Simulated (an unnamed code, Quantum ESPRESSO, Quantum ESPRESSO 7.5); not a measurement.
# H-GeGe-H chair, 1 layer: biaxial strain by an ASE script

Aim: band edges, gap and stiffness of H-GeGe-H chair, 1 layer under biaxial strain.

Calculated with Quantum ESPRESSO 7.5; plane-wave DFT, PBE, GBRV ultrasoft pseudopotentials (geometry by the unnamed code with PAW datasets; geometry under PBE).

**1. The starting structure**

The cell holds 4 atoms: 2 H and 2 Ge. Its edges and angles: a = 3.960 Å, b = 3.960 Å, c = 18.820 Å, α = 90.0°, β = 90.0°, γ = 120.0°. Vacuum lies along c.

This sheet is a model structure: its symmetry is held, and its stability is not tested here.

**2. Relaxation with the unnamed code**

A relaxation in the unnamed code fixes the structure of this slab for the runs on it.

input.yaml reads:

```yaml
crystal:
  lattice:
    - [3.96, 0.0, 0.0]
    - [-1.98, 3.429460599, 0.0]
    - [0.0, 0.0, 18.82]
  atoms:
    - { symbol: H, position: [0.6666666667, 0.3333333333, 0.398512221] }
    - { symbol: Ge, position: [0.6666666667, 0.3333333333, 0.4787460149] }
    - { symbol: Ge, position: [0.3333333333, 0.6666666667, 0.5212539851] }
    - { symbol: H, position: [0.3333333333, 0.6666666667, 0.601487779] }
kpoints:
  mp_grid: { grid: [12, 12, 1] }
hamiltonian:
  xc: pbe
scf:
  occupations: { method: fermi_dirac, width: 0.05 }
  convergence: { dr2_threshold: 1.0e-08 }
efield:
  axis: 3
  dipole_correction: true
  ramp_position: 0.97
  ramp_width: 0.04
relax:
  f_tol: 0.01
  cell: { fix: [c, alpha, beta] }
output:
  write_potential: true
  write_density: true
  volumetric_format: npy
```

Run with:

```sh
$ dft run input.yaml --threads 4 --pin off --max-ram 8192MiB --backend cpu --events-out ev --progress --plain --runs-dir out
```

Numbers of over 12 decimals in the logs are rounded to 6 here.

What it wrote:

```text
Warning: relax.cell: scf.convergence.dr2_threshold = 1e-8 eV is looser than the 4e-10 eV advised for a relaxation that steers and ends on the stress (1e-10 eV for each atom of the cell: 4). What an SCF threshold leaves in a stress goes as its square root, and in the free energy as the threshold itself, and one threshold admits the most on a small cell: [figures from the program's tests cut] Set scf.convergence.dr2_threshold to 4e-10 eV or tighter. The threshold is an SCF's pass mark: one that does not reach it within its budget of iterations ends unconverged, or closes short of it on a stop that the run arms, and scf.convergence.dr2_threshold's page says what that costs each kind of run
Engine: dft, aarch64-unknown-linux-gnu
Pseudopotentials: kind: paw
Pseudopotential: H, paw, valence charge 1, recommended cutoff 420 eV (normal), H.paw
Pseudopotential: Ge, paw, valence charge 14, recommended cutoff 420 eV (normal), Ge.paw
Functional definition: PBE
  parameter kappa = 0.804
  parameter beta = 0.066725
  exchange = pbe_x(kappa = kappa, mu = beta*pi^2/3)
  correlation = pbe_c(beta = beta)
Crystal: 4 atoms, lattice volume = 255.588 Å³
Basis set: ecut = 420 eV, 5043 PW (Γ), exchange–correlation on 54×54×256 points (8 copies of the dense FFT grid, shifted against one another)
Bands: 19, of which v1, the nominal top of the filled ones, is band 15 counted from 1 (14 counted from 0)
Symmetry: 6 space group operations
k-points: 19 of 144 (time reversal used)
Non-local potential: H, projectors of the file, l = 0: 2, l = 1: 1
Non-local potential: Ge, projectors of the file, l = 0: 2, l = 1: 2, l = 2: 3, l = 3: 1
PAW form: soft (Blöchl's): semilocal exchange-correlation on the pseudo side does not see the compensation charge
PAW one-centre angular grid: H, 110 points (default); XC on 64 Gauss nodes
PAW one-centre angular grid: Ge, 590 points (default); XC on 64 Gauss nodes
Initial density: superposition of atomic densities (neutral atoms: chi_scale 0, normalization atom), corrected by the library's trained network
Initial wavefunctions: pseudopotential atomic-orbital guess
Functional: x = pbe(κ = 0.804, μ = 0.219515), c = pbe(β = 0.066725)
SCF iter   1: F=—  HF=-8621.246527 eV  |F-HF|=—  |Δ(HF+E_count)|=         —  Δρ=7.77e-4  dr2=5.15e-3  ethr=1.77e-3  p=-0.000 e·Å  D=-1.20e-4 V/Å  ΔV_dip=0.00 eV  dr2_dipole=9.58e-8  V_vac-E_F(+/−)=4.16/4.15 eV  ⟨swp⟩=6.3  Hψ=1895  notcnv=0
efield: sawtooth ramp at fractional position 0.9700 (set: `efield.ramp_position`, or a place that a band, a saddle search or an elastic batch's reference lends), width 0.0400; the density the first Hamiltonian is built on has a dipole p = -0.000 e·Å; the dipole correction subtracts the counter field D = -1.20e-4 V/Å, which shifts the + side's vacuum level by +0.00 eV against the − side's; the planar-averaged density in the ramp window peaks in size at 1.4e-5 e/Å³
preconditioner: auto → Resta (q_TF=auto, 1.909 Å⁻¹)  ε∞=1.6  [insulator: Δε(μ)=1.456 eV  Ē_g=9.331 eV  σ=0.050 eV  W_gap=1.00  n_scr=28 (ndim 8)  ℏωp=7.3 eV  f_vac=0.722  D(μ)=0.00/eV (n_scr^D=0)  ε∞_Penn≈1.6  vacuum switching on, ρ_ref=6.3e-3 e/Å³]
SCF iter   2: F=—  HF=-8621.245315 eV  |F-HF|=—  |Δ(HF+E_count)|=   1.21e-3  Δρ=4.59e-4  dr2=1.10e-3  ethr=1.72e-5  p=0.000 e·Å  D=2.24e-5 V/Å  ΔV_dip=-0.00 eV  dr2_dipole=4.50e-8  V_vac-E_F(+/−)=3.97/3.97 eV  ⟨swp⟩=2.0  Hψ=870  notcnv=0
SCF iter   3: F=—  HF=-8621.246046 eV  |F-HF|=—  |Δ(HF+E_count)|=   7.31e-4  Δρ=1.63e-4  dr2=1.79e-4  ethr=3.66e-6  p=-0.000 e·Å  D=-6.68e-5 V/Å  ΔV_dip=0.00 eV  dr2_dipole=7.68e-8  V_vac-E_F(+/−)=3.89/3.89 eV  ⟨swp⟩=2.0  Hψ=692  notcnv=0
SCF iter   4: F=—  HF=-8621.246501 eV  |F-HF|=—  |Δ(HF+E_count)|=   4.55e-4  Δρ=7.34e-5  dr2=1.23e-5  ethr=5.98e-7  p=0.000 e·Å  D=5.79e-5 V/Å  ΔV_dip=-0.00 eV  dr2_dipole=4.41e-8  V_vac-E_F(+/−)=3.83/3.83 eV  ⟨swp⟩=2.9  Hψ=681  notcnv=0
SCF iter   5: F=—  HF=-8621.246500 eV  |F-HF|=—  |Δ(HF+E_count)|=   6.88e-7  Δρ=1.64e-5  dr2=2.82e-6  ethr=4.11e-8  p=-0.000 e·Å  D=-1.59e-4 V/Å  ΔV_dip=0.00 eV  dr2_dipole=5.71e-7  V_vac-E_F(+/−)=3.82/3.82 eV  ⟨swp⟩=2.0  Hψ=665  notcnv=0
SCF iter   6: F=—  HF=-8621.246524 eV  |F-HF|=—  |Δ(HF+E_count)|=   2.39e-5  Δρ=9.36e-6  dr2=9.44e-7  ethr=9.39e-9  p=0.000 e·Å  D=1.13e-4 V/Å  ΔV_dip=-0.00 eV  dr2_dipole=1.96e-7  V_vac-E_F(+/−)=3.82/3.82 eV  ⟨swp⟩=2.3  Hψ=495  notcnv=0
SCF iter   7: F=—  HF=-8621.246524 eV  |F-HF|=—  |Δ(HF+E_count)|=   5.17e-7  Δρ=2.80e-6  dr2=6.66e-8  ethr=3.15e-9  p=0.000 e·Å  D=3.72e-5 V/Å  ΔV_dip=-0.00 eV  dr2_dipole=1.28e-8  V_vac-E_F(+/−)=3.82/3.82 eV  ⟨swp⟩=2.1  Hψ=420  notcnv=0
SCF iter   8: F=-8621.246524 eV  HF=-8621.246524 eV  |F-HF|=2.86e-9  |Δ(HF+E_count)|=   1.09e-7  Δρ=4.29e-7  dr2=1.04e-9  ethr=3.33e-11  p=0.000 e·Å  D=1.54e-5 V/Å  ΔV_dip=-0.00 eV  dr2_dipole=1.83e-10  V_vac-E_F(+/−)=3.82/3.82 eV  ⟨swp⟩=6.1  Hψ=2106  notcnv=0
SCF 1 converged in 8 iterations: F = -8621.246524 eV  dr2 = 1.04e-9
  greatest PAW one-centre occupation: 0.998 electrons in one spin orbital (limit 2), on the Ge atom at site 1 (counted from 0), in its partial waves of l = 2
relax step   1: F+E_penalty+E_count = -8621.24652433 eV  Δ(F+E_penalty+E_count) = +0.000e0 eV  max|allowed force component| = 7.200e-1 eV/Å  Δτ_max = 0.0000 Å  P = +0.925 GPa  Ω = 255.588 Å³  fix = [c, alpha, beta]  reactions: c +1.113 GPa  (8 SCF iters, accepted)
Crystal: 4 atoms, lattice volume = 266.097 Å³
Basis set: ecut = 420 eV, 5199 PW (Γ), exchange–correlation on 54×54×256 points (8 copies of the dense FFT grid, shifted against one another)
Initial density: handed on by an earlier stage of this run
Initial wavefunctions: those handed on with the density
iter 1 solved again at ethr=4.53e-5 eV; its pass at ethr=3.10e-3 eV (dr2=1.36e-2 eV) is discarded
SCF iter   1: F=—  HF=-8621.304012 eV  |F-HF|=—  |Δ(HF+E_count)|=         —  Δρ=2.30e-3  dr2=1.37e-2  ethr=4.53e-5  p=-0.000 e·Å  D=-7.63e-6 V/Å  ΔV_dip=0.00 eV  dr2_dipole=2.00e-10  V_vac-E_F(+/−)=4.11/4.11 eV  ⟨swp⟩=1.0  Hψ=2230  notcnv=0
efield: sawtooth ramp at fractional position 0.9700 (set: `efield.ramp_position`, or a place that a band, a saddle search or an elastic batch's reference lends), width 0.0400; the density the first Hamiltonian is built on has a dipole p = -0.000 e·Å; the dipole correction subtracts the counter field D = -7.63e-6 V/Å, which shifts the + side's vacuum level by +0.00 eV against the − side's; the planar-averaged density in the ramp window peaks in size at 5.8e-6 e/Å³
[...]
relax step   3: F+E_penalty+E_count = -8621.30187076 eV  Δ(F+E_penalty+E_count) = -1.936e-3 eV  max|allowed force component| = 2.046e-1 eV/Å  Δτ_max = 0.0450 Å  P = -0.239 GPa  Ω = 272.131 Å³  energy of the carried Pulay correction = -2.083e-3 eV  fix = [c, alpha, beta]  reactions: c -0.243 GPa  (8 SCF iters, accepted)
[...]
relax step   4: F+E_penalty+E_count = -8621.30860453 eV  Δ(F+E_penalty+E_count) = -6.734e-3 eV  max|allowed force component| = 8.269e-3 eV/Å  Δτ_max = 0.0205 Å  P = -0.009 GPa  Ω = 270.091 Å³  energy of the carried Pulay correction = -1.833e-3 eV  fix = [c, alpha, beta]  reactions: c +0.000 GPa  (7 SCF iters, accepted)
Basis set: ecut = 420 eV, 5271 PW (Γ), exchange–correlation on 60×60×256 points (8 copies of the dense FFT grid, shifted against one another)
Initial wavefunctions: pseudopotential atomic-orbital guess (no wavefunctions were taken with the density)
iter 1 solved again at ethr=6.14e-7 eV; its pass at ethr=3.10e-3 eV (dr2=1.84e-4 eV) is discarded
SCF iter   1: F=—  HF=-8621.274750 eV  |F-HF|=—  |Δ(HF+E_count)|=         —  Δρ=6.77e-4  dr2=5.75e-5  ethr=6.14e-7  p=0.000 e·Å  D=5.38e-6 V/Å  ΔV_dip=-0.00 eV  dr2_dipole=8.74e-10  V_vac-E_F(+/−)=4.42/4.42 eV  ⟨swp⟩=2.4  Hψ=2717  notcnv=0
efield: sawtooth ramp at fractional position 0.9700 (set: `efield.ramp_position`, or a place that a band, a saddle search or an elastic batch's reference lends), width 0.0400; the density the first Hamiltonian is built on has a dipole p = 0.000 e·Å; the dipole correction subtracts the counter field D = 5.38e-6 V/Å, which shifts the + side's vacuum level by -0.00 eV against the − side's; the planar-averaged density in the ramp window peaks in size at 1.3e-6 e/Å³
preconditioner: auto → Resta (q_TF=auto, 1.892 Å⁻¹)  ε∞=1.6  [insulator: Δε(μ)=0.998 eV  Ē_g=9.050 eV  σ=0.050 eV  W_gap=1.00  n_scr=28 (ndim 8)  ℏωp=7.1 eV  f_vac=0.723  D(μ)=0.00/eV (n_scr^D=0)  ε∞_Penn≈1.6  vacuum switching on, ρ_ref=5.9e-3 e/Å³]
SCF iter   2: F=—  HF=-8621.297034 eV  |F-HF|=—  |Δ(HF+E_count)|=   2.23e-2  Δρ=3.39e-4  dr2=9.09e-6  ethr=1.92e-7  p=-0.000 e·Å  D=-5.63e-6 V/Å  ΔV_dip=0.00 eV  dr2_dipole=3.45e-10  V_vac-E_F(+/−)=4.43/4.43 eV  ⟨swp⟩=2.7  Hψ=549  notcnv=0
SCF iter   3: F=—  HF=-8621.306729 eV  |F-HF|=—  |Δ(HF+E_count)|=   9.70e-3  Δρ=1.55e-4  dr2=4.60e-6  ethr=3.03e-8  p=0.000 e·Å  D=1.92e-6 V/Å  ΔV_dip=-0.00 eV  dr2_dipole=2.11e-10  V_vac-E_F(+/−)=4.43/4.43 eV  ⟨swp⟩=3.0  Hψ=574  notcnv=0
SCF iter   4: F=—  HF=-8621.310690 eV  |F-HF|=—  |Δ(HF+E_count)|=   3.96e-3  Δρ=1.82e-5  dr2=4.23e-7  ethr=1.53e-8  p=-0.000 e·Å  D=-2.23e-5 V/Å  ΔV_dip=0.00 eV  dr2_dipole=8.46e-9  V_vac-E_F(+/−)=4.42/4.42 eV  ⟨swp⟩=3.9  Hψ=810  notcnv=0
SCF iter   5: F=—  HF=-8621.310773 eV  |F-HF|=—  |Δ(HF+E_count)|=   8.28e-5  Δρ=4.85e-6  dr2=6.05e-8  ethr=1.41e-9  p=0.000 e·Å  D=1.96e-5 V/Å  ΔV_dip=-0.00 eV  dr2_dipole=8.69e-9  V_vac-E_F(+/−)=4.42/4.42 eV  ⟨swp⟩=2.0  Hψ=675  notcnv=0
SCF iter   6: F=—  HF=-8621.310781 eV  |F-HF|=—  |Δ(HF+E_count)|=   8.38e-6  Δρ=1.49e-6  dr2=1.80e-8  ethr=2.02e-10  p=-0.000 e·Å  D=-1.50e-5 V/Å  ΔV_dip=0.00 eV  dr2_dipole=3.59e-9  V_vac-E_F(+/−)=4.42/4.42 eV  ⟨swp⟩=2.0  Hψ=663  notcnv=0
SCF iter   7: F=-8621.310782 eV  HF=-8621.310782 eV  |F-HF|=1.30e-7  |Δ(HF+E_count)|=   6.58e-7  Δρ=5.70e-7  dr2=7.07e-10  ethr=3.33e-11  p=-0.000 e·Å  D=-8.10e-7 V/Å  ΔV_dip=0.00 eV  dr2_dipole=6.87e-12  V_vac-E_F(+/−)=4.42/4.42 eV  ⟨swp⟩=10.8  Hψ=2304  notcnv=0
SCF 5 converged in 7 iterations: F = -8621.310782 eV  dr2 = 7.07e-10
relax step   5: F+E_penalty+E_count = -8621.31078181 eV  Δ(F+E_penalty+E_count) = -2.177e-3 eV  max|allowed force component| = 7.617e-3 eV/Å  Δτ_max = 0.0000 Å  P = -0.004 GPa  Ω = 270.091 Å³  fix = [c, alpha, beta]  reactions: c -0.001 GPa  stress off target by 5.07e-3 GPa on what of the cell is left free  SCF on the basis re-selected at this cell (its energy is not comparable with the rows above)  (7 SCF iters)
basis re-selected at this cell: Δ(F+E_penalty+E_count) = -2.177e-3 eV, ΔP = +0.006 GPa vs the last step (what re-selecting the basis moved, of the pressure what is left beyond the Pulay correction that the steps carried, after the strain that the cell walked since its last selection, with what the two solves' SCF thresholds leave and, on support functions, any second-order correction that the steps lacked; it is no measure of the basis error at this ecutwfc). The dense FFT grid was sized anew with the basis: this SCF ran on 30×30×128 points, the steps before it on 27×27×128, so part of this shift can come from that change (see relax.cell in the input reference). [rest of the remark cut]
WARN: The output density's exchange-correlation potential varies sharply where the density is thin. Do not read a vacuum level from v_tot or v_xc, or from such a field of the output density. On a cell that repeats whose density bears no net charge and no dipole along the vacuum's axis use v_es (v_loc + v_h of the components); under efield.dipole_correction with no amplitude use v_es + v_field, which holds any externa [...]
SCF converged after 7 iterations
Free energy (F): -8621.310782 eV
Harris-Foulkes:  -8621.310782 eV  (|F-HF|=1.30e-7)
Internal energy: -8621.310781 eV  (E = F + TS)
E sigma→0 (E₀):  -8621.310781 eV
Entropy (-TS):   -0.000001 eV (-0.000 meV/atom)
Fermi energy:    -2.136207 eV
Dipole field:    D = -0.000004 V/Å  (p = -0.000006 e·Å, saw-weighted, corrected)
Work function:   Φ+ = 4.4187 eV   Φ− = 4.4186 eV
Levels:          The Fermi level and band energies are counted from a zero that moves with the ramp; work functions are not
--- Per-component energies (eV) ---
  E_band       = -604.962638
  E_kinetic    = 248.010537
  E_local      = -18270.032837  (includes V_loc(G=0)·N_el)
  E_nonlocal   = 841.538033
  E_hartree    = 8678.058844
  E_xc         = -167.726072
  E_vxc        = -150.533825  (∫ρ·V_xc dr)
  E_paw        = -4042.363065  (= ΣΔE_a)
  E_vpaw       = -630.060526  (= ΣTr[D̂ρ^β])
  E_aug_tail   = -0.001945  (compensation charges beyond the density's cutoff)
  E_efield     = 0.000000  (sawtooth field / dipole correction)
  E_vefield    = 0.000022  (∫n·V_field dr)
  E_ewald      = 4091.205724
  E_smearing   = -0.000001  (= −TS)
  E_closure    = -0.000000  (closes the sum)
  Σ components = -8621.310782   (vs F -8621.310782, Δ=0.00e0)
--- Forces (eV/Å), atoms counted from 1 ---
  atom   1  H     -0.00000000    -0.00000000    -0.00117910
  atom   2  Ge    -0.00000000     0.00000000     0.00761784
  atom   3  Ge     0.00000000    -0.00000000    -0.00761626
  atom   4  H      0.00000000     0.00000000     0.00118044
  max |Σ_I F_I| component: 2.92e-6 eV/Å
--- Stress (GPa, compression-positive) ---
       -0.005069      -0.000000      -0.000000
        0.000000      -0.005069      -0.000000
       -0.000000      -0.000000      -0.000641
  P = ⅓ Tr σ = -0.0036 GPa (-0.036 kbar)
--- Band table (eV; the first three rows and the last of 19) ---
  k-point 0: bands = [... 11 lower, -8.8385, -5.0941, -2.6607, -2.6607, -1.6530, 1.1950, 1.4720, 1.4720]
  k-point 1: bands = [... 11 lower, -8.8455, -5.0994, -3.5413, -2.8140, -0.8387, 1.2543, 1.2871, 1.7378]
  k-point 2: bands = [... 11 lower, -8.8957, -5.1279, -4.6491, -3.1666, -0.2717, 1.3902, 1.5090, 2.2982]
  k-point 18: bands = [... 11 lower, -11.0313, -5.8315, -5.6624, -5.6624, 1.7201, 1.9236, 1.9236, 4.0820]
--- Relaxed structure (4 steps of the walk, 4 accepted, 1 SCFs on fresh bases) ---
  F+E_penalty+E_count = -8621.31078181 eV   max|allowed force component| = 7.617e-3 eV/Å   (the final SCF, on the basis selected at the relaxed cell)
  cell:  # Å, volume = 270.0913 Å³
    - [4.070804, 0.0, 0]
    - [-2.035402, 3.525420, 0]
    - [0, 0, 18.82]
  atoms:
    - { symbol: H, position: [0.666667, 0.333333, 0.398013] }
    - { symbol: Ge, position: [0.666667, 0.333333, 0.480458] }
    - { symbol: Ge, position: [0.333333, 0.666667, 0.519542] }
    - { symbol: H, position: [0.333333, 0.666667, 0.601987] }
```

Elapsed: 8.4 s, on 4 threads of Arm Neoverse V2, shared host; peak memory 0.53 GiB.

The steps of the relaxation:

| step | energy less that of the first step (eV) | largest force component (eV/Å) | pressure (GPa) | volume (Å³) |
| --- | --- | --- | --- | --- |
| 1 | 0.0000 | 0.7200 | 0.92 | 255.59 |
| 2 | -0.0534 | 0.2133 | 0.38 | 266.10 |
| 3 | -0.0553 | 0.2046 | -0.24 | 272.13 |
| 4 | -0.0621 | 0.0083 | -0.01 | 270.09 |
| 5* | -0.0643 | 0.0076 | 0.00 | 270.09 |

Relaxation steps marked * repeat the geometry before them on a plane-wave basis chosen anew for their cell, so energy and pressure can jump there.

| cell as run | before | after | change |
| --- | --- | --- | --- |
| a (Å) | 3.960 | 4.071 | +2.8 % |
| b (Å) | 3.960 | 4.071 | +2.8 % |

The atoms that moved most (Å, along periodic axes as changes of fractional coordinates times the final cell, across vacuum about the mean position):

| atom | dx | dy | dz | length |
| --- | --- | --- | --- | --- |
| Ge2 | 0.000 | 0.000 | 0.032 | 0.032 |
| Ge3 | 0.000 | 0.000 | -0.032 | 0.032 |
| H1 | 0.000 | 0.000 | -0.009 | 0.009 |
| H4 | 0.000 | 0.000 | 0.009 | 0.009 |

The relaxed structure:

```xyz
4
Lattice="4.0708 0.0000 0.0000 -2.0354 3.5254 0.0000 0.0000 0.0000 18.8200" Properties=species:S:1:pos:R:3
H     2.0354    1.1751    7.4906
Ge    2.0354    1.1751    9.0422
Ge    0.0000    2.3503    9.7778
H     0.0000    2.3503   11.3294
```

This step gave:

* free energy: -8621.3108 eV
* Fermi energy: -2.136 eV
* gap by band count: 1.008 eV
* symmetry operations: 6
* dipole along the normal: -5.74e-6 e·Å
* vacuum level at the upper face over a Fermi level inside the gap: 4.419 eV
* vacuum level at the lower face over a Fermi level inside the gap: 4.419 eV

(Part 1 of 2 ends here.)

[Logs are printed without paths, hosts, clocks, repeated set-up lines and the standing remarks that a program may print on its own settings, such as how far it seeks lower states.]

[Hosts, paths, dates, database ids (printed as entryN), source tags and the programs' standing remarks are cut or masked in the printed files.]

[Maps of the electrostatic potential energy from the unnamed code leave out the sawtooth potential of an applied field or a dipole correction, so their vacuum need not be flat; planar profiles and work functions include it.]
